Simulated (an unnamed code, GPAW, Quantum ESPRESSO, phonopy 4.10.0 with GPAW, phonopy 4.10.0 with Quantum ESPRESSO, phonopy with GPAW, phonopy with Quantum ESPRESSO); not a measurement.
**CdAgCl3 (Pm-3m): modes at Γ in several programs**

Wanted: relaxed cell and Γ modes of CdAgCl3 (Pm-3m), from more than one program.

Method: DFT LDA, plane waves, GBRV ultrasoft pseudopotentials (first level), in Quantum ESPRESSO 7.5.

Most raw output is cut from this account.

The structure was built from a prototype and need not be the compound's stable phase.

**1. Starting point**

Symmetry: Pm-3m, No. 221, cubic system. The conventional cell has a = 5.410 Å, b = 5.410 Å, c = 5.410 Å, α = 90.00°, β = 90.00°, γ = 90.00°. Nearest to Ag lie 12 Cl at 3.83 Å. Cd has 6 Cl at 2.70 Å nearest. Nearest to Cl lie 2 Cd at 2.70 Å. Farther neighbours and most contacts between anions are not listed.

**2. A probe with smearing**

A cheap run with smearing and empty bands tells whether the crystal has a gap, which sets the smearing width and the k meshes later on.

This step: DFT LDA, scalar-relativistic, plane waves, PAW; PAW set soft_1 (unnamed code).

File input.yaml:

```yaml
crystal:
  lattice:
    - [5.4096, 0.0, 0.0]
    - [0.0, 5.4096, 0.0]
    - [0.0, 0.0, 5.4096]
  atoms:
    - { symbol: Ag, position: [0.0, 0.0, 0.0] }
    - { symbol: Cd, position: [0.5, 0.5, 0.5] }
    - { symbol: Cl, position: [0.5, 0.5, 0.0] }
    - { symbol: Cl, position: [0.5, 0.0, 0.5] }
    - { symbol: Cl, position: [0.0, 0.5, 0.5] }
kpoints:
  mp_grid: { grid: [4, 4, 4] }
hamiltonian:
  xc: lda
  pseudopotentials: { kind: paw, paw: { folder: soft_1 }, xc_functional: pbe }
scf:
  occupations: { method: gaussian, width: 0.1 }
output:
  forces: true
  stress: true
  eigenvalues: true
```

On the command line:

```sh
$ dft run input.yaml --threads 4 --pin off --max-ram 9216MiB --backend cpu --events-out ev --progress --plain --runs-dir out
```

Elapsed: 1.3 s, on 4 threads of Arm Neoverse V1, shared host; peak memory 0.43 GiB.

Numbers from this step:

```yaml
pressure: -6.479 GPa
gap_on_the_k_mesh: 1.070 eV
volume_per_atom: 31.66 Å³
```

A gap of 1.1 eV opens on this mesh, so the crystal is taken as an insulator; the start stands at -6.5 GPa.

**3. The level's own cell, Quantum ESPRESSO LDA**

A level has its own equilibrium cell, which is sought here; levels that aren't relaxed below take the first one's cell. Plane waves with GBRV ultrasoft potentials: the basis doesn't move with the atoms and converges with the cutoff.

This step: DFT LDA, plane waves, GBRV ultrasoft pseudopotentials (Quantum ESPRESSO 7.5).

File relax.py:

```python
import os
import numpy as np
from ase.io import read, write
from ase.calculators.espresso import Espresso, EspressoProfile
from ase.constraints import FixSymmetry
from ase.optimize import BFGS
from ase.filters import FrechetCellFilter

def calculator(label):
    return Espresso(profile=EspressoProfile(command='mpirun -n 4 pw.x -nk 4', pseudo_dir=os.path.abspath('pseudo')), directory=label,
                    pseudopotentials={'Ag': 'Ag.upf', 'Cd': 'Cd.upf', 'Cl': 'Cl.upf'}, kpts=(4, 4, 4),
                    input_data=dict(ecutwfc=54.0, ecutrho=324.0, occupations='smearing', smearing='gaussian', degauss=0.002, conv_thr=1e-10,
                                    mixing_beta=0.7, electron_maxstep=200, tprnfor=True, tstress=True, disk_io='none'))

atoms = read('POSCAR')
atoms.set_constraint(FixSymmetry(atoms, symprec=1e-3))
atoms.calc = calculator('relax')
opt = BFGS(FrechetCellFilter(atoms), trajectory='relax.traj')
if not opt.run(fmax=0.002, steps=80):
    raise RuntimeError('relaxation not converged')
print('cell', atoms.cell.cellpar().round(4), 'volume per atom', round(atoms.get_volume() / len(atoms), 4))
```

File POSCAR:

```
Ag Cd Cl
 1.0000000000000000
     5.4096000000000002    0.0000000000000000    0.0000000000000000
     0.0000000000000000    5.4096000000000002    0.0000000000000000
     0.0000000000000000    0.0000000000000000    5.4096000000000002
 Ag  Cd  Cl 
   1   1   3
Direct
  0.0000000000000000  0.0000000000000000  0.0000000000000000
  0.5000000000000000  0.5000000000000000  0.5000000000000000
  0.5000000000000000  0.5000000000000000  0.0000000000000000
  0.5000000000000000  0.0000000000000000  0.5000000000000000
  0.0000000000000000  0.5000000000000000  0.5000000000000000
```

On the command line:

```sh
$ python relax.py
```

Relaxation path:

```csv
step,energy less that of the first step (eV),volume (Å³)
1,0.0000,158.31
2,-0.0703,156.53
3,-0.6645,138.83
4,-0.8843,123.13
5,-0.8834,122.73
6,-0.8834,122.80
```

```csv
"conventional cell, symmetrised",before,after,change
a (Å),5.410,4.971,-8.1 %
b (Å),5.410,4.971,-8.1 %
c (Å),5.410,4.971,-8.1 %
volume (Å³/atom),31.66,24.56,-22.4 %
```

The relaxed structure:

```
Ag Cd Cl
1.0
     4.97054    0.00000    0.00000
     0.00000    4.97054    0.00000
     0.00000    0.00000    4.97054
Ag Cd Cl
1 1 3
Direct
  0.00000 0.00000 0.00000
  0.50000 0.50000 0.50000
  0.50000 0.50000 0.00000
  0.50000 0.00000 0.50000
  0.00000 0.50000 0.50000
```

Numbers from this step:

```yaml
volume_per_atom: 24.56 Å³
```

The cutoff is raised for this step, since the stress converges more slowly than the forces and a low one would shrink the cell.

**4. Displaced cells, Quantum ESPRESSO LDA (own cell)**

At the zone centre all cells move alike, so single atoms of the unit cell are moved, by 0.02 Å along the few directions that symmetry leaves unlike.

File forces.py:

```python
import os
import numpy as np
from ase.io import read, write
from ase.calculators.espresso import Espresso, EspressoProfile
from glob import glob

def calculator(label):
    return Espresso(profile=EspressoProfile(command='mpirun -n 4 pw.x -nk 4', pseudo_dir=os.path.abspath('pseudo')), directory=label,
                    pseudopotentials={'Ag': 'Ag.upf', 'Cd': 'Cd.upf', 'Cl': 'Cl.upf'}, kpts=(4, 4, 4),
                    input_data=dict(ecutwfc=40.0, ecutrho=240.0, occupations='smearing', smearing='gaussian', degauss=0.002, conv_thr=1e-10,
                                    mixing_beta=0.7, electron_maxstep=200, tprnfor=True, tstress=False, disk_io='none'))

forces = []
for name in sorted(glob('POSCAR-*')):
    atoms = read(name, format='vasp')
    atoms.calc = calculator(name.replace('POSCAR', 'disp'))
    forces.append(atoms.get_forces())
    print(name, 'energy', round(atoms.get_potential_energy(), 6), 'eV  largest force', round(float(abs(forces[-1]).max()), 5), 'eV/A', flush=True)
np.save('forces.npy', np.array(forces))
```

File POSCAR:

```
Ag Cd Cl
 1.0000000000000000
     4.9705370999999987    0.0000000000000000    0.0000000000000000
     0.0000000000000000    4.9705370999999987    0.0000000000000000
     0.0000000000000000    0.0000000000000000    4.9705370999999987
 Ag  Cd  Cl 
   1   1   3
Direct
  0.0000000000000000  0.0000000000000000  0.0000000000000000
  0.5000000000000000  0.5000000000000000  0.5000000000000000
  0.5000000000000000  0.5000000000000000  0.0000000000000000
  0.5000000000000000  0.0000000000000000  0.5000000000000000
  0.0000000000000000  0.5000000000000000  0.5000000000000000
```

File displace.py:

```python
import phonopy
from phonopy.interface.calculator import read_crystal_structure, write_supercells_with_displacements

cell, info = read_crystal_structure('POSCAR', interface_mode='vasp')
ph = phonopy.Phonopy(cell, supercell_matrix=[1, 1, 1], primitive_matrix='P')
ph.generate_displacements(distance=0.02)
write_supercells_with_displacements('vasp', ph.supercell, ph.supercells_with_displacements)
ph.save('phonopy_disp.yaml')
print(len(ph.supercells_with_displacements), 'displaced supercells of', len(ph.supercell), 'atoms')
```

On the command line:

```sh
$ python displace.py
$ python forces.py
```

The largest force components lie between 0.032 and 0.17 eV/Å. The forces are taken at 40 Ry, well under the cutoff of the relaxation, so they carry a larger basis error.

**5. From forces to phonons, Quantum ESPRESSO LDA (own cell)**

Forces over shifts give the constants, symmetry fills in the rest, and the drift of the forces is removed so that the acoustic modes vanish at Γ.

File phonons.py:

```python
import numpy as np
import phonopy

ph = phonopy.load('phonopy_disp.yaml', produce_fc=False, is_nac=False)
f = np.load('forces.npy')
ph.forces = f - f.mean(axis=1, keepdims=True)
ph.produce_force_constants()
ph.symmetrize_force_constants()
ph.run_qpoints([[0, 0, 0]])
print('THz', np.round(ph.qpoints.frequencies[0], 3))
ph.set_irreps([0, 0, 0], degeneracy_tolerance=0.05)
ph.show_irreps()
```

On the command line:

```sh
$ python phonons.py
```

Worked out from the results:

```
highest optical zone-centre mode (no LO-TO term) : 326.8 cm⁻¹
lowest optical zone-centre mode                  : -104.0 cm⁻¹
```

No LO-TO term; unit eigenvectors of the mass-weighted matrix. Modes at Γ, with each element's share of the kinetic energy (negative means imaginary):

| mode | frequency (cm⁻¹) | Ag % | Cd % | Cl % |
| --- | --- | --- | --- | --- |
| 1 | -104.0 | 42 | 0 | 58 |
| 2 | -104.0 | 42 | 0 | 58 |
| 3 | -104.0 | 42 | 0 | 58 |
| 4 | -103.2 | 0 | 0 | 100 |
| 5 | -103.2 | 0 | 0 | 100 |
| 6 | -103.2 | 0 | 0 | 100 |
| 7 | 0.0 | 33 | 34 | 33 |
| 8 | 0.0 | 33 | 34 | 33 |
| 9 | 0.0 | 33 | 34 | 33 |
| 10 | 44.4 | 25 | 51 | 24 |
| 11 | 44.4 | 25 | 51 | 24 |
| 12 | 44.4 | 25 | 51 | 24 |
| 13 | 326.8 | 0 | 15 | 85 |
| 14 | 326.8 | 0 | 15 | 85 |
| 15 | 326.8 | 0 | 15 | 85 |

Displacements in mode 2 (-104.0 cm⁻¹), the largest set to 1:
```
Ag1  0.70 -0.01  0.04
Cd2  0.02  0.00  0.00
Cl3 -1.00  0.01 -0.01
Cl4 -1.00  0.00 -0.06
Cl5 -0.20  0.01 -0.06
```

Displacements in mode 15 (326.8 cm⁻¹), the largest set to 1:
```
Ag1 -0.01  0.00  0.00
Cd2 -0.24  0.00  0.00
Cl3 -0.11  0.00  0.00
Cl4 -0.11  0.00  0.00
Cl5  1.00  0.00  0.00
```

The lowest optical mode at Γ is imaginary, 104i cm⁻¹.

**6. Forces on displaced atoms, GPAW LDA**

Plane waves don't move with the atoms and converge with the cutoff; the PAW setups add fixed atomic parts.

This step: DFT LDA, scalar-relativistic, plane waves, GPAW PAW setups (GPAW 26.7.0).

File forces.py:

```python
import os
import numpy as np
from ase.io import read, write
from gpaw import GPAW, PW, FermiDirac
from glob import glob
from ase.parallel import parprint, world

def calculator(label):
    return GPAW(mode=PW(600), xc='LDA', kpts={'size': (6, 6, 6), 'gamma': True}, occupations=FermiDirac(0.01),
                convergence={'forces': 1e-4, 'density': 1e-7}, maxiter=200, txt=label + '.txt')

forces = []
for name in sorted(glob('POSCAR-*')):
    atoms = read(name, format='vasp')
    atoms.calc = calculator(name.replace('POSCAR', 'disp'))
    forces.append(atoms.get_forces())
    parprint(name, 'energy', round(atoms.get_potential_energy(), 6), 'eV  largest force', round(float(abs(forces[-1]).max()), 5), 'eV/A', flush=True)
if world.rank == 0:
    np.save('forces.npy', np.array(forces))
```

POSCAR is that of step 4.

displace.py is that of step 4.

On the command line:

```sh
$ python displace.py
$ mpirun -n 4 gpaw python forces.py
```

Numbers from this step:

| Item | Value |
| --- | --- |
| net force left over, by displaced cell | 0, 1.00e-5, 0 eV/Å |

The largest force components lie between 0.032 and 0.17 eV/Å.

**7. Force constants by phonopy, GPAW LDA**

phonons.py is that of step 5.

On the command line:

```sh
$ python phonons.py
```

Worked out from the results:

| Property | Result |
| --- | --- |
| highest optical zone-centre mode (no LO-TO term) | 321.3 cm⁻¹ |
| lowest optical zone-centre mode | -102.8 cm⁻¹ |

No LO-TO term; unit eigenvectors of the mass-weighted matrix. Modes at Γ, with each element's share of the kinetic energy (negative means imaginary):

```csv
mode,frequency (cm⁻¹),Ag %,Cd %,Cl %
1,-102.8,43,0,57
2,-102.8,43,0,57
3,-102.8,43,0,57
4,-101.2,0,0,100
5,-101.2,0,0,100
6,-101.2,0,0,100
7,0.0,33,34,33
8,0.0,33,34,33
9,0.0,33,34,33
10,47.3,24,51,25
11,47.3,24,51,25
12,47.3,24,51,25
13,321.3,0,15,85
14,321.3,0,15,85
15,321.3,0,15,85
```

The highest optical mode goes from 327 cm⁻¹ in the first level to 321 cm⁻¹ in the same cell.

**8. The two compared: Quantum ESPRESSO LDA GBRV ultrasoft 40 (own cell) and GPAW LDA 600**

Modes are matched by rank at each shared wavevector, so modes of unlike symmetry can be paired where their order differs.

Worked out from the results:

* root-mean-square difference: 3.33 cm⁻¹
* largest difference: 5.53 cm⁻¹

Mode numbers are those of the first run; the acoustic modes at Γ are left out. Frequencies side by side, by row:

```csv
q (reciprocal lattice),mode,Quantum ESPRESSO LDA GBRV ultrasoft 40 (own cell) (cm⁻¹),GPAW LDA 600 (cm⁻¹)
0 0 0,1,-104,-102.8
0 0 0,2,-104,-102.8
0 0 0,3,-104,-102.8
0 0 0,4,-103.2,-101.2
0 0 0,5,-103.2,-101.2
0 0 0,6,-103.2,-101.2
0 0 0,10,44.39,47.28
0 0 0,11,44.39,47.28
0 0 0,12,44.39,47.28
0 0 0,13,326.8,321.3
0 0 0,14,326.8,321.3
0 0 0,15,326.8,321.3
```

The largest difference on the solved modes is 5.5 cm⁻¹, 1.7 % of the first level's highest frequency, between 327 and 321 cm⁻¹ as paired by rank.

**9. Forces on displaced atoms, GPAW LDA szp(dzp)**

Atomic orbitals (szp(dzp)) on a grid make a smaller and less complete basis than plane waves.

This step: DFT LDA, scalar-relativistic, numerical atomic orbitals (szp(dzp)), GPAW PAW setups (GPAW 26.7.0).

Changes to forces.py since step 6:

```diff
@@ -3,3 +3,3 @@
 from ase.io import read, write
-from gpaw import GPAW, PW, FermiDirac
+from gpaw import GPAW, FermiDirac
 from glob import glob
@@ -8,4 +8,4 @@
 def calculator(label):
-    return GPAW(mode=PW(600), xc='LDA', kpts={'size': (6, 6, 6), 'gamma': True}, occupations=FermiDirac(0.01),
-                convergence={'forces': 1e-4, 'density': 1e-7}, maxiter=200, txt=label + '.txt')
+    return GPAW(mode='lcao', basis='szp(dzp)', h=0.14, xc='LDA', kpts={'size': (6, 6, 6), 'gamma': True},
+                occupations=FermiDirac(0.01), convergence={'density': 1e-7}, maxiter=200, txt=label + '.txt')
```

POSCAR is that of step 6.

displace.py is that of step 6.

On the command line:

```sh
$ python displace.py
$ mpirun -n 4 gpaw python forces.py
```

Numbers from this step:

```
net force left over, by displaced cell : 5.00e-4, 0.00147, 0.01013 eV/Å
```

The largest force components lie between 0.037 and 0.18 eV/Å.

**10. From forces to phonons, GPAW LDA szp(dzp)**

phonons.py is that of step 7.

On the command line:

```sh
$ python phonons.py
```

Numbers from this step:

* highest optical zone-centre mode (no LO-TO term): 331.5 cm⁻¹
* lowest optical zone-centre mode: -130.1 cm⁻¹

No LO-TO term; unit eigenvectors of the mass-weighted matrix. Modes at Γ, with each element's share of the kinetic energy (negative means imaginary):

| mode | frequency (cm⁻¹) | symmetry | Ag % | Cd % | Cl % |
| --- | --- | --- | --- | --- | --- |
| 1 | -130.1 | T2u | 0 | 0 | 100 |
| 2 | -130.1 | T2u | 0 | 0 | 100 |
| 3 | -130.1 | T2u | 0 | 0 | 100 |
| 4 | -121.3 | T1u | 34 | 1 | 65 |
| 5 | -121.3 | T1u | 34 | 1 | 65 |
| 6 | -121.3 | T1u | 34 | 1 | 65 |
| 7 | 0.0 | T1u | 33 | 34 | 33 |
| 8 | 0.0 | T1u | 33 | 34 | 33 |
| 9 | 0.0 | T1u | 33 | 34 | 33 |
| 10 | 29.1 | T1u | 33 | 49 | 18 |
| 11 | 29.1 | T1u | 33 | 49 | 18 |
| 12 | 29.1 | T1u | 33 | 49 | 18 |
| 13 | 331.5 | T1u | 0 | 16 | 84 |
| 14 | 331.5 | T1u | 0 | 16 | 84 |
| 15 | 331.5 | T1u | 0 | 16 | 84 |

Displacements in mode 2 (-130.1 cm⁻¹), the largest set to 1:
```
Ag1  0.00  0.00  0.00
Cd2  0.00  0.00  0.00
Cl3  0.02 -0.02  0.00
Cl4 -0.02  0.00  1.00
Cl5  0.00  0.02 -1.00
```

Displacements in mode 15 (331.5 cm⁻¹), the largest set to 1:
```
Ag1 -0.01  0.00  0.00
Cd2 -0.24  0.00  0.00
Cl3 -0.10  0.00  0.00
Cl4 -0.10  0.00  0.00
Cl5  1.00  0.00  0.00
```

The highest optical mode goes from 327 cm⁻¹ in the first level to 332 cm⁻¹ in the same cell.

**11. The two compared: Quantum ESPRESSO LDA GBRV ultrasoft 40 (own cell) and GPAW LDA szp(dzp)**

Modes are paired by rank here, not by symmetry.

Worked out from the results:

```yaml
root_mean_square_difference: 17.8 cm⁻¹
largest_difference: 26.14 cm⁻¹
```

Mode numbers are those of the first run; the acoustic modes at Γ are left out. Frequencies side by side, by row:

```csv
q (reciprocal lattice),mode,Quantum ESPRESSO LDA GBRV ultrasoft 40 (own cell) (cm⁻¹),GPAW LDA szp(dzp) (cm⁻¹)
0 0 0,1,-104,-130.1
0 0 0,2,-104,-130.1
0 0 0,3,-104,-130.1
0 0 0,4,-103.2,-121.3
0 0 0,5,-103.2,-121.3
0 0 0,6,-103.2,-121.3
0 0 0,10,44.39,29.15
0 0 0,11,44.39,29.15
0 0 0,12,44.39,29.15
0 0 0,13,326.8,331.5
0 0 0,14,326.8,331.5
0 0 0,15,326.8,331.5
```

The largest difference on the solved modes is 26.1 cm⁻¹, 8.0 % of the first level's highest frequency, between 104i and 130i cm⁻¹ as paired by rank.

**12. All levels side by side**

Results are set side by side.

Optical modes at the zone centre, no LO-TO term. Levels:

| level | volume (Å³/atom) | highest (cm⁻¹) | median (cm⁻¹) | lowest optical (cm⁻¹) | imaginary modes |
| --- | --- | --- | --- | --- | --- |
| Quantum ESPRESSO LDA GBRV ultrasoft 40 (own cell) | 24.56 | 326.8 | -29.4 | -104 | 6 |
| GPAW LDA 600 | 24.56 | 321.3 | -26.9 | -102.8 | 6 |
| GPAW LDA szp(dzp) | 24.56 | 331.5 | -46.1 | -130.1 | 6 |

The highest mode spans 321.3 to 331.5 cm⁻¹ over the rows.

**13. Results**

```
space group after relaxation                                                       : Pm-3m
highest and lowest optical mode, Quantum ESPRESSO LDA GBRV ultrasoft 40 (own cell) : 327 and -104 cm⁻¹
highest and lowest optical mode, GPAW LDA 600                                      : 321 and -103 cm⁻¹
highest and lowest optical mode, GPAW LDA szp(dzp)                                 : 332 and -130 cm⁻¹
highest optical zone-centre mode (no LO-TO term) (first level)                     : 326.8 cm⁻¹
```

In words: With Quantum ESPRESSO LDA the optical modes of CdAgCl3 at the zone centre run from 104i to 327 cm⁻¹, so the structure is a saddle point at this level. Without the LO-TO term the highest polar mode is the transverse one. In the first level's cell, GPAW LDA 600 misses Quantum ESPRESSO LDA GBRV ultrasoft 40 by 1.0 %, and GPAW LDA szp(dzp), the farthest, misses it by 5.4 % of its highest frequency (root mean square). GPAW LDA 600 and GPAW LDA szp(dzp) stand 6.1 % apart by the same measure. Imaginary modes count as negative numbers here; near zero a small change of the force constants moves a frequency far, so these shares overstate differences in soft modes and another measure could rank the levels otherwise. Where modes are paired by rank, a crossing of modes can hide larger changes than these shares show. Every level has imaginary modes at the zone centre, so this structure is a saddle point. No LO-TO term was added to the displaced-cell results, so polar modes near Γ lack their splitting. These are harmonic frequencies at zero temperature: anharmonic shifts and linewidths and thermal expansion are left out. The unnamed code's run uses PAW files made for PBE under another functional. The structure is a hypothetical one, built on a prototype.

[Host names and launcher messages were left out of these logs when they were recorded.]

[Logs are printed without paths, hosts, clocks, repeated set-up lines and the standing remarks that a program may print on its own settings, such as how far it seeks lower states.]

[Hosts, paths, dates, database ids (printed as entryN), source tags and the programs' standing remarks are cut or masked in the printed files.]
